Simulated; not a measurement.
# Pt-Al-Al-Pt stack of (100) layers: lattice stability ahead of a resistivity run

Question: is the lattice of Pt-Al-Al-Pt stack of (100) layers stable, and if so, what are its coupling constant and resistivity?

Program: an electronic-structure code. Level of theory: DFT PBEsol, scalar-relativistic, plane waves, PAW; PAW set soft_1. Results are calculated unless marked as measured.

**1. Set-up**

The cell holds 4 atoms: 2 Pt and 2 Al. Cell: a = 2.864 Å, b = 2.864 Å, c = 17.075 Å, α = 90.0°, β = 90.0°, γ = 90.0°. Vacuum lies along c.

**2. Rough relaxation**

Large forces or a large pressure at the start call for a first relaxation with loose thresholds.

The input, input.yaml:

```yaml
crystal:
  lattice:
    - [2.86378, 0.0, 0.0]
    - [0.0, 2.86378, 0.0]
    - [0.0, 0.0, 17.075]
  atoms:
    - { symbol: Pt, position: [0.0, 0.0, 0.32210835] }
    - { symbol: Al, position: [0.5, 0.5, 0.44070278] }
    - { symbol: Al, position: [0.0, 0.0, 0.55929722] }
    - { symbol: Pt, position: [0.5, 0.5, 0.67789165] }
  periodic: [true, true, false]
kpoints:
  mp_grid: { grid: [8, 8, 1] }
hamiltonian:
  xc: pbesol
  pseudopotentials: { kind: paw, paw: { folder: soft_1 }, xc_functional: pbe }
scf:
  occupations: { method: gaussian, width: 0.1 }
output:
  forces: true
  stress: true
  eigenvalues: true
relax:
  adjacent_minimum: "off"
  f_tol: 0.05
  max_steps: 80
  cell: { stress_2d_tol: 0.02 }
```

Started as:

```console
> dft run input.yaml --threads 4 --pin off --max-ram 12288MiB --backend cpu --events-out ev --progress --plain --runs-dir out
```

Numbers of over 12 decimals in the logs are rounded to 6 here.

Log:

```text
Warning: crystal.periodic: the lattice vector that does not repeat stood 0.000° off the slab's normal, 17.075 Å along it as the deck builds it. The run solves the slab on a vector along the normal, 35.950 Å long, with every atom where it was (on the deck's vector they left 11.00 Å outside them, and the widest stretch free of ions among them is 2.03 Å). A fractional position that the run reports is one of the run's ce [...]
The last accepted step is kept in <dir> (removed where the run ends without a failure and the disk answers)
crystal.periodic: the lattice vector that does not repeat stood 0.000° off the slab's normal, 17.075 Å along it as the deck builds it. The run solves the slab on a vector along the normal, 35.950 Å long, with every atom where it was (on the deck's vector they left 11.00 Å outside them, and the widest stretch free of ions among them is 2.03 Å). A fractional position that the run reports is one of the run's cell, which [...]
Engine: dft, aarch64-unknown-linux-gnu
Pseudopotentials: kind: paw
Pseudopotential: Pt, paw, valence charge 18, recommended cutoff 420 eV (normal), soft_1/Pt.paw
Pseudopotential: Al, paw, valence charge 3, recommended cutoff 420 eV (normal), soft_1/Al.paw
Functional definition: PBEsol
  exchange = pbesol_x
  correlation = pbesol_c
Crystal: 4 atoms, lattice volume = 294.834 Å³
Basis set: ecut = 420 eV, 5773 PW (Γ), exchange–correlation on 40×40×486 points (8 copies of the dense FFT grid, shifted against one another)
Bands: 26, of which v1, the nominal top of the filled ones, is band 21 counted from 1 (20 counted from 0)
Symmetry: 16 space group operations
Space group: P4/nmm (ITA 129), of the structure as read, at distance tolerance 6.7e-5 Å
k-points: 15 of 64
Non-local potential: Pt, projectors of the file, l = 0: 3, l = 1: 2, l = 2: 2, l = 3: 1
Non-local potential: Al, projectors of the file, l = 0: 2, l = 1: 2, l = 2: 1
PAW form: soft (Blöchl's): semilocal exchange-correlation on the pseudo side does not see the compensation charge
PAW frozen core: Pt, regenerated for the run's functional, and the local potential with it (the file was generated under x = pbe(κ = 0.804, μ = 0.219515), c = pbe(β = 0.066725))
PAW frozen core: Al, regenerated for the run's functional, and the local potential with it (the file was generated under x = pbe(κ = 0.804, μ = 0.219515), c = pbe(β = 0.066725))
PAW one-centre angular grid: Pt, 590 points (default); XC on 64 Gauss nodes
PAW one-centre angular grid: Al, 110 points (default); XC on 64 Gauss nodes
Initial density: superposition of atomic densities (neutral atoms: chi_scale 0, normalization atom)
Initial wavefunctions: pseudopotential atomic-orbital guess
Functional: x = pbesol(κ = 0.804, μ = 0.123457), c = pbesol(β = 0.046)
SCF iter   1: F=—  HF=-25820.578234 eV  |F-HF|=—  |Δ(HF+E_count)|=         —  Δρ=3.66e-2  dr2=1.11e1  ethr=3.10e-3  ⟨swp⟩=13.0  Hψ=3090  notcnv=0
preconditioner: auto → LDOS  [metal: Δε(μ)=0.068 eV  Ē_g=5.510 eV  σ=0.100 eV  W_gap=0.35  n_scr=22 (ndim 8)  ℏωp=11.0 eV  f_vac=0.714  D(μ)=5.28/eV (n_scr^D=20)  β→1.0]
SCF iter   2: F=—  HF=-25819.975460 eV  |F-HF|=—  |Δ(HF+E_count)|=   6.03e-1  Δρ=2.48e-2  dr2=3.70e0  ethr=3.10e-3  ⟨swp⟩=4.3  Hψ=1255  notcnv=0  defer=6
SCF iter   3: F=—  HF=-25819.314398 eV  |F-HF|=—  |Δ(HF+E_count)|=   6.61e-1  Δρ=5.80e-3  dr2=4.99e-1  ethr=3.10e-3  ⟨swp⟩=3.5  Hψ=1075  notcnv=0  defer=8
SCF iter   4: F=—  HF=-25819.275756 eV  |F-HF|=—  |Δ(HF+E_count)|=   3.86e-2  Δρ=2.71e-3  dr2=3.58e-2  ethr=1.19e-3  ⟨swp⟩=2.9  Hψ=807  notcnv=0  defer=8
SCF iter   5: F=—  HF=-25819.269318 eV  |F-HF|=—  |Δ(HF+E_count)|=   6.44e-3  Δρ=6.86e-4  dr2=3.13e-3  ethr=8.52e-5  ⟨swp⟩=3.6  Hψ=863  notcnv=0  defer=8
SCF iter   6: F=—  HF=-25819.269494 eV  |F-HF|=—  |Δ(HF+E_count)|=   1.76e-4  Δρ=1.84e-4  dr2=1.98e-4  ethr=7.46e-6  ⟨swp⟩=3.4  Hψ=847  notcnv=0  defer=8
SCF iter   7: F=—  HF=-25819.269453 eV  |F-HF|=—  |Δ(HF+E_count)|=   4.13e-5  Δρ=6.26e-5  dr2=1.43e-5  ethr=4.72e-7  ⟨swp⟩=3.7  Hψ=821  notcnv=0  defer=8
SCF iter   8: F=—  HF=-25819.269476 eV  |F-HF|=—  |Δ(HF+E_count)|=   2.38e-5  Δρ=1.06e-5  dr2=5.32e-7  ethr=3.40e-8  ⟨swp⟩=2.6  Hψ=764  notcnv=0  defer=7
iter 9 did not close the SCF: its close was put off until two iterations running show no level that it waits for move by more than its bar (scf_convergence_deferred on its scf_iter line)
SCF iter   9: F=-25819.269476 eV  HF=-25819.269476 eV  |F-HF|=7.97e-9  |Δ(HF+E_count)|=   7.38e-8  Δρ=2.73e-6  dr2=2.80e-8  ethr=2.38e-10  ⟨swp⟩=16.1  Hψ=2759  notcnv=0
iter 10 did not close the SCF: its close was put off until two iterations running show no level that it waits for move by more than its bar (scf_convergence_deferred on its scf_iter line)
SCF iter  10: F=-25819.269476 eV  HF=-25819.269476 eV  |F-HF|=2.72e-9  |Δ(HF+E_count)|=   3.83e-9  Δρ=4.44e-7  dr2=5.18e-10  ethr=6.66e-11  ⟨swp⟩=4.1  Hψ=1716  notcnv=0
SCF iter  11: F=-25819.269476 eV  HF=-25819.269476 eV  |F-HF|=3.24e-10  |Δ(HF+E_count)|=   2.47e-9  Δρ=1.54e-7  dr2=9.51e-11  ethr=1.23e-12  ⟨swp⟩=3.2  Hψ=1403  notcnv=0
SCF 1 converged in 11 iterations: F = -25819.269476 eV  dr2 = 9.51e-11
  greatest PAW one-centre occupation: 1.000 electrons in one spin orbital (limit 2), on the Pt atom at site 3 (counted from 0), in its partial waves of l = 0
relax step   1: F+E_penalty+E_count = -25819.26947637 eV  Δ(F+E_penalty+E_count) = +0.000e0 eV  max|allowed force component| = 2.426e0 eV/Å  Δτ_max = 0.0000 Å  P = -15.968 N/m  Ω = 294.834 Å³  fix = [c, alpha, beta]  reactions: c +0.000 N/m  (11 SCF iters, dr2 threshold 1.00e-7 eV, accepted)
Crystal: 4 atoms, lattice volume = 285.590 Å³
Basis set: ecut = 420 eV, 5645 PW (Γ), exchange–correlation on 40×40×486 points (8 copies of the dense FFT grid, shifted against one another)
Initial density: handed on by an earlier stage of this run
Initial wavefunctions: those handed on with the density
iter 1 solved again at ethr=1.83e-3 eV; its pass at ethr=3.10e-3 eV (dr2=7.68e-1 eV) is discarded
SCF iter   1: F=—  HF=-25820.768615 eV  |F-HF|=—  |Δ(HF+E_count)|=         —  Δρ=1.18e-2  dr2=7.90e-1  ethr=1.83e-3  ⟨swp⟩=1.5  Hψ=3099  notcnv=0
preconditioner: auto → LDOS  [insulator: Δε(μ)=0.247 eV  Ē_g=6.394 eV  σ=0.100 eV  W_gap=0.92  n_scr=22 (ndim 8)  ℏωp=11.2 eV  f_vac=0.727  D(μ)=0.57/eV (n_scr^D=6)  ε∞_Penn≈4.1  β→1.0]
SCF iter   2: F=—  HF=-25820.975358 eV  |F-HF|=—  |Δ(HF+E_count)|=   2.07e-1  Δρ=1.49e-2  dr2=2.51e0  ethr=1.83e-3  ⟨swp⟩=3.9  Hψ=996  notcnv=0  defer=3  recentre
[...]
SCF iter   6: F=—  HF=-25820.840311 eV  |F-HF|=—  |Δ(HF+E_count)|=   6.95e-5  Δρ=3.42e-5  dr2=4.06e-6  ethr=1.21e-7  ⟨swp⟩=2.5  Hψ=673  notcnv=0  defer=10
iter 7 did not close the SCF: its close was put off until two iterations running show no level that it waits for move by more than its bar (scf_convergence_deferred on its scf_iter line)
SCF iter   7: F=-25820.840314 eV  HF=-25820.840314 eV  |F-HF|=1.82e-7  |Δ(HF+E_count)|=   2.83e-6  Δρ=7.93e-6  dr2=1.06e-7  ethr=9.52e-10  ⟨swp⟩=17.7  Hψ=2956  notcnv=0
iter 8 did not close the SCF: its close was put off until two iterations running show no level that it waits for move by more than its bar (scf_convergence_deferred on its scf_iter line)
SCF iter   8: F=-25820.840314 eV  HF=-25820.840314 eV  |F-HF|=8.34e-9  |Δ(HF+E_count)|=   1.87e-7  Δρ=1.30e-6  dr2=4.68e-9  ethr=2.52e-10  ⟨swp⟩=5.3  Hψ=1684  notcnv=0
SCF iter   9: F=-25820.840314 eV  HF=-25820.840314 eV  |F-HF|=1.90e-9  |Δ(HF+E_count)|=   8.75e-9  Δρ=2.19e-7  dr2=2.72e-10  ethr=1.11e-11  ⟨swp⟩=3.9  Hψ=1575  notcnv=0
SCF 3 converged in 9 iterations: F = -25820.840314 eV  dr2 = 2.72e-10
relax step   3: F+E_penalty+E_count = -25820.84031447 eV  Δ(F+E_penalty+E_count) = -2.009e-1 eV  max|allowed force component| = 9.012e-1 eV/Å  Δτ_max = 0.1945 Å  P = +3.876 N/m  Ω = 281.564 Å³  energy of the carried Pulay correction = +7.371e-4 eV  fix = [c, alpha, beta]  reactions: c +0.000 N/m  (9 SCF iters, dr2 threshold 4.00e-7 eV, accepted)
[...]
relax step   4: F+E_penalty+E_count = -25820.80947884 eV  Δ(F+E_penalty+E_count) = +3.084e-2 eV  max|allowed force component| = 8.439e-1 eV/Å  Δτ_max = 0.1926 Å  P = +0.069 N/m  Ω = 283.615 Å³  energy of the carried Pulay correction = +6.210e-4 eV  fix = [c, alpha, beta]  (9 SCF iters, dr2 threshold 4.00e-7 eV, rejected (line search))
[...]
relax step   5: F+E_penalty+E_count = -25820.90788872 eV  Δ(F+E_penalty+E_count) = -6.757e-2 eV  max|allowed force component| = 7.796e-2 eV/Å  Δτ_max = 0.0593 Å  P = -0.758 N/m  Ω = 283.229 Å³  energy of the carried Pulay correction = +6.428e-4 eV  fix = [c, alpha, beta]  reactions: c +0.000 N/m  (13 SCF iters, accepted)
[...]
relax step   6: F+E_penalty+E_count = -25820.90942857 eV  Δ(F+E_penalty+E_count) = -1.540e-3 eV  max|allowed force component| = 3.552e-2 eV/Å  Δτ_max = 0.0231 Å  P = -0.088 N/m  Ω = 282.793 Å³  energy of the carried Pulay correction = +6.674e-4 eV  fix = [c, alpha, beta]  reactions: c +0.000 N/m  (7 SCF iters, dr2 threshold 4.00e-7 eV, accepted)
[...]
relax step   7: F+E_penalty+E_count = -25820.90980857 eV  Δ(F+E_penalty+E_count) = -3.800e-4 eV  max|allowed force component| = 1.272e-3 eV/Å  Δτ_max = 0.0088 Å  P = -0.015 N/m  Ω = 282.196 Å³  energy of the carried Pulay correction = +7.013e-4 eV  fix = [c, alpha, beta]  reactions: c +0.000 N/m  (8 SCF iters, dr2 threshold 7.43e-9 eV, accepted)
Initial wavefunctions: pseudopotential atomic-orbital guess (no wavefunctions were taken with the density)
iter 1 solved again at ethr=1.82e-7 eV; its pass at ethr=3.10e-3 eV (dr2=7.63e-5 eV) is discarded
SCF iter   1: F=—  HF=-25820.909018 eV  |F-HF|=—  |Δ(HF+E_count)|=         —  Δρ=4.17e-5  dr2=8.50e-7  ethr=1.82e-7  ⟨swp⟩=6.2  Hψ=4918  notcnv=0
preconditioner: auto → LDOS  [metal: Δε(μ)=0.155 eV  Ē_g=6.944 eV  σ=0.100 eV  W_gap=0.49  n_scr=22 (ndim 8)  ℏωp=11.3 eV  f_vac=0.736  D(μ)=1.18/eV (n_scr^D=8)  β→1.0]
SCF iter   2: F=—  HF=-25820.909070 eV  |F-HF|=—  |Δ(HF+E_count)|=   5.14e-5  Δρ=9.94e-6  dr2=3.38e-7  ethr=2.02e-9  ⟨swp⟩=4.7  Hψ=1177  notcnv=0
SCF iter   3: F=—  HF=-25820.909069 eV  |F-HF|=—  |Δ(HF+E_count)|=   4.80e-8  Δρ=4.60e-6  dr2=1.02e-7  ethr=8.04e-10  ⟨swp⟩=2.5  Hψ=754  notcnv=0
SCF iter   4: F=—  HF=-25820.909069 eV  |F-HF|=—  |Δ(HF+E_count)|=   7.27e-9  Δρ=1.29e-6  dr2=5.11e-9  ethr=2.44e-10  ⟨swp⟩=3.7  Hψ=806  notcnv=0
SCF iter   5: F=—  HF=-25820.909069 eV  |F-HF|=—  |Δ(HF+E_count)|=  1.82e-10  Δρ=2.34e-7  dr2=5.81e-10  ethr=1.22e-11  ⟨swp⟩=3.7  Hψ=967  notcnv=0
SCF iter   6: F=—  HF=-25820.909069 eV  |F-HF|=—  |Δ(HF+E_count)|=  6.58e-10  Δρ=6.65e-8  dr2=1.63e-11  ethr=1.38e-12  ⟨swp⟩=3.5  Hψ=784  notcnv=0
SCF iter   7: F=-25820.909069 eV  HF=-25820.909069 eV  |F-HF|=6.55e-11  |Δ(HF+E_count)|=  8.00e-11  Δρ=1.63e-8  dr2=1.10e-12  ethr=1.00e-12  ⟨swp⟩=15.5  Hψ=3055  notcnv=0
SCF 8 converged in 7 iterations: F = -25820.909069 eV  dr2 = 1.10e-12
relax step   8: F+E_penalty+E_count = -25820.90906946 eV  Δ(F+E_penalty+E_count) = +7.391e-4 eV  max|allowed force component| = 1.381e-3 eV/Å  Δτ_max = 0.0000 Å  P = -0.013 N/m  Ω = 282.196 Å³  fix = [c, alpha, beta]  reactions: c +0.000 N/m  stress off target by 1.26e-2 N/m on what of the cell is left free  SCF on the basis re-selected at this cell (its energy is not comparable with the rows above)  (7 SCF iters)
basis re-selected at this cell: Δ(F+E_penalty+E_count) = +7.391e-4 eV, ΔP = +0.003 N/m vs the last step (what re-selecting the basis moved, of the pressure what is left beyond the Pulay correction that the steps carried, after the strain that the cell walked since its last selection, with what the two solves' SCF thresholds leave and, on support functions, any second-order correction that the steps lacked; it is no m [...]
SCF converged after 7 iterations
Free energy (F): -25820.909069 eV
Harris-Foulkes:  -25820.909069 eV  (|F-HF|=6.55e-11)
Internal energy: -25820.903156 eV  (E = F + TS)
E sigma→0 (E₀):  -25820.906113 eV
Entropy (-TS):   -0.005913 eV (-1.478 meV/atom)
Fermi energy:    -5.237281 eV
--- Per-component energies (eV) ---
  E_band       = -1335.645428
  E_kinetic    = 1246.525009
  E_local      = -128975.475956  (includes V_loc(G=0)·N_el)
  E_nonlocal   = 434.937592
  E_hartree    = 63605.677732
  E_xc         = -538.309372
  E_vxc        = -602.262503  (∫ρ·V_xc dr)
  E_paw        = -19607.047633  (= ΣΔE_a)
  E_vpaw       = -650.727232  (= ΣTr[D̂ρ^β])
  E_aug_tail   = 0.002230  (compensation charges beyond the density's cutoff)
  E_ewald      = 58012.174901
  E_core_change = 0.612341  (= ΣΔE_core)
  E_smearing   = -0.005913  (= −TS)
  E_closure    = -0.000000  (closes the sum)
  Σ components = -25820.909069   (vs F -25820.909069, Δ=0.00e0)
--- Forces (eV/Å), atoms counted from 1 ---
  atom   1  Pt    -0.00000000     0.00000000    -0.00115924
  atom   2  Al     0.00000000     0.00000000     0.00138085
  atom   3  Al     0.00000000     0.00000000    -0.00138085
  atom   4  Pt    -0.00000000     0.00000000     0.00115924
  max |Σ_I F_I| component: 2.17e-19 eV/Å
--- 2D stress c σ (N/m, compression-positive) ---
       -0.012590       0.000000       0.000000
        0.000000      -0.012590       0.000000
        0.000000       0.000000       0.000000
  P = ½ c Tr σ = -0.0126 N/m
--- Band table (eV; the first three rows and the last of 15) ---
  k-point 0: bands = [... 17 lower, -7.1376, -7.1376, -6.0042, -6.0038, -5.9960, -4.2458, -0.2431 (-0.2537°), -0.0423, ... 1 higher]
  k-point 1: bands = [... 17 lower, -7.1182, -7.1005, -6.2984, -6.2979, -5.3915, -3.6321, -0.7284 (-0.7284°), 0.0350, ... 1 higher]
  k-point 2: bands = [... 17 lower, -7.1105, -7.1005, -6.8401, -6.8370, -4.6377, -3.3523, -2.6267, -0.0173, ... 1 higher]
  k-point 14: bands = [... 17 lower, -5.2363, -4.6470, -4.6470, -3.8760, -3.8760, -3.1046, -3.1046, -0.7379, ... 1 higher]
  ° read free of the cell's end (the report's vacuum.weakly_bound_levels)
--- Relaxed structure (7 steps of the walk, 6 accepted, 1 SCFs on fresh bases) ---
  F+E_penalty+E_count = -25820.90906946 eV   max|allowed force component| = 1.381e-3 eV/Å   (the final SCF, on the basis selected at the relaxed cell)
  cell:  # Å, volume = 282.1958 Å³
    - [2.801727, 0, 0.0]
    - [0, 2.801727, 0.0]
    - [0.0, 0.0, 35.949999695]
  atoms:
    - { symbol: Pt, position: [0, 0, 0.163762] }
    - { symbol: Al, position: [0.500000, 0.500000, 0.206822] }
    - { symbol: Al, position: [0, 0, 0.268143] }
    - { symbol: Pt, position: [0.500000, 0.500000, 0.311204] }
```

It took 23 s on 4 threads of Arm Neoverse V1, shared host; peak memory 0.62 GiB.

The steps of the relaxation:

| step | energy less that of the first step (eV) | largest force component (eV/Å) | volume (Å³) |
| --- | --- | --- | --- |
| 1 | 0.0000 | 2.4258 | 294.83 |
| 2 | -1.3699 | 1.3728 | 285.59 |
| 3 | -1.5708 | 0.9012 | 281.56 |
| 4 | -1.5400 | 0.8439 | 283.62 |
| 5 | -1.6384 | 0.0780 | 283.23 |
| 6 | -1.6400 | 0.0355 | 282.79 |
| 7 | -1.6403 | 0.0013 | 282.20 |
| 8* | -1.6396 | 0.0014 | 282.20 |

Relaxation steps marked * repeat the geometry before them on a plane-wave basis chosen anew for their cell, so energy and pressure can jump there. Relaxation step 4 was tried and not accepted.

The run keeps the 16 symmetry operations that it works with, so distortions that break them were not tested.

| cell as run | before | after | change |
| --- | --- | --- | --- |
| a (Å) | 2.864 | 2.802 | -2.2 % |
| b (Å) | 2.864 | 2.802 | -2.2 % |

The atoms that moved most (Å, along periodic axes as changes of fractional coordinates times the final cell, across vacuum about the mean position):

| atom | dx | dy | dz | length |
| --- | --- | --- | --- | --- |
| Pt1 | 0.000 | 0.000 | 0.387 | 0.387 |
| Pt4 | 0.000 | 0.000 | -0.387 | 0.387 |
| Al2 | 0.000 | 0.000 | -0.090 | 0.090 |
| Al3 | 0.000 | 0.000 | 0.090 | 0.090 |

Final coordinates:

```xyz
4
Lattice="2.8017 0.0000 0.0000 0.0000 2.8017 0.0000 0.0000 0.0000 35.9500" Properties=species:S:1:pos:R:3
Pt    0.0000    0.0000    5.8872
Al    1.4009    1.4009    7.4353
Al    0.0000    0.0000    9.6397
Pt    1.4009    1.4009   11.1878
```

This step gave:

* metallic on mesh: yes
* gap on the k-mesh: 0 eV

The relaxation ends with a largest force component of 0.0014 eV/Å.

**3. Relaxation**

The structure is brought to rest under this functional.

input.yaml, the sections that differ from step 2:

```yaml
crystal:
  lattice:
    - [2.8017269108, 0.0, 0.0]
    - [0.0, 2.8017269108, 0.0]
    - [0.0, 0.0, 35.949999695]
  atoms:
    - { symbol: Pt, position: [0.0, 0.0, 0.1637616563] }
    - { symbol: Al, position: [0.5, 0.5, 0.2068222144] }
    - { symbol: Al, position: [0.0, 0.0, 0.2681430191] }
    - { symbol: Pt, position: [0.5, 0.5, 0.3112035772] }
  periodic: [true, true, false]
kpoints:
  mp_grid: { grid: [10, 10, 1] }
relax:
  adjacent_minimum: "off"
  f_tol: 0.005
  max_steps: 80
  cell: { stress_2d_tol: 0.02 }
# hamiltonian, scf, output: as in step 2
```

Log:

```text
[the first part of the log is left out]
  E_ewald      = 57812.707510
  E_core_change = 0.612341  (= ΣΔE_core)
  E_smearing   = -0.006871  (= −TS)
  E_closure    = 0.000000  (closes the sum)
  Σ components = -25820.882314   (vs F -25820.882314, Δ=0.00e0)
--- Forces (eV/Å), atoms counted from 1 ---
  atom   1  Pt     0.00000000     0.00000000    -0.00011869
  atom   2  Al    -0.00000000     0.00000000     0.00019643
  atom   3  Al    -0.00000000     0.00000000    -0.00019643
  atom   4  Pt     0.00000000     0.00000000     0.00011869
[...]
P = ½ c Tr σ = 0.0010 N/m
--- Band table (eV; the first three rows and the last of 21) ---
[...]
° read free of the cell's end (the report's vacuum.weakly_bound_levels)
--- Relaxed structure (4 steps of the walk, 4 accepted, 1 SCFs on fresh bases) ---
[...]
cell:  # Å, volume = 283.3441 Å³
    - [2.807422, 0, 0.0]
    - [0, 2.807422, 0.0]
    - [0.0, 0.0, 35.949999695]
  atoms:
    - { symbol: Pt, position: [0, 0, 0.163909] }
    - { symbol: Al, position: [0.5, 0.5, 0.206638] }
    - { symbol: Al, position: [0, 0, 0.268327] }
    - { symbol: Pt, position: [0.5, 0.5, 0.311057] }
```

Elapsed: 18 s, on 4 threads; peak memory 0.64 GiB.

Relaxation path:

| step | energy less that of the first step (eV) | largest force component (eV/Å) | volume (Å³) |
| --- | --- | --- | --- |
| 1 | 0.0000 | 0.0756 | 282.20 |
| 2 | -0.0005 | 0.0289 | 282.89 |
| 3 | -0.0007 | 0.0168 | 283.36 |
| 4 | -0.0008 | 0.0002 | 283.34 |
| 5 | -0.0008 | 0.0002 | 283.34 |

The log counts 1 steps on a newly chosen plane-wave basis, not all of them marked here; energy and pressure can jump at such steps.

| cell as run | before | after | change |
| --- | --- | --- | --- |
| a (Å) | 2.802 | 2.807 | +0.2 % |
| b (Å) | 2.802 | 2.807 | +0.2 % |

Final coordinates:

```cif
data_structure
_symmetry_space_group_name_H-M 'P 1'
_symmetry_Int_Tables_number 1
_cell_length_a 2.8074
_cell_length_b 2.8074
_cell_length_c 35.9500
_cell_angle_alpha 90.000
_cell_angle_beta 90.000
_cell_angle_gamma 90.000
_cell_volume 283.34
loop_
_atom_site_label
_atom_site_type_symbol
_atom_site_fract_x
_atom_site_fract_y
_atom_site_fract_z
_atom_site_occupancy
Pt1 Pt 0.00000 0.00000 0.16391 1
Al2 Al 0.50000 0.50000 0.20664 1
Al3 Al 0.00000 0.00000 0.26833 1
Pt4 Pt 0.50000 0.50000 0.31106 1
```

The relaxation ends with a largest force component of 2.0e-4 eV/Å.

[end of part 1 of 3]

[Logs are printed without paths, hosts, clocks, repeated set-up lines and the standing remarks that a program may print on its own settings, such as how far it seeks lower states.]

[Hosts, paths, dates, database ids (printed as entryN), source tags and the programs' standing remarks are cut or masked in the printed files.]
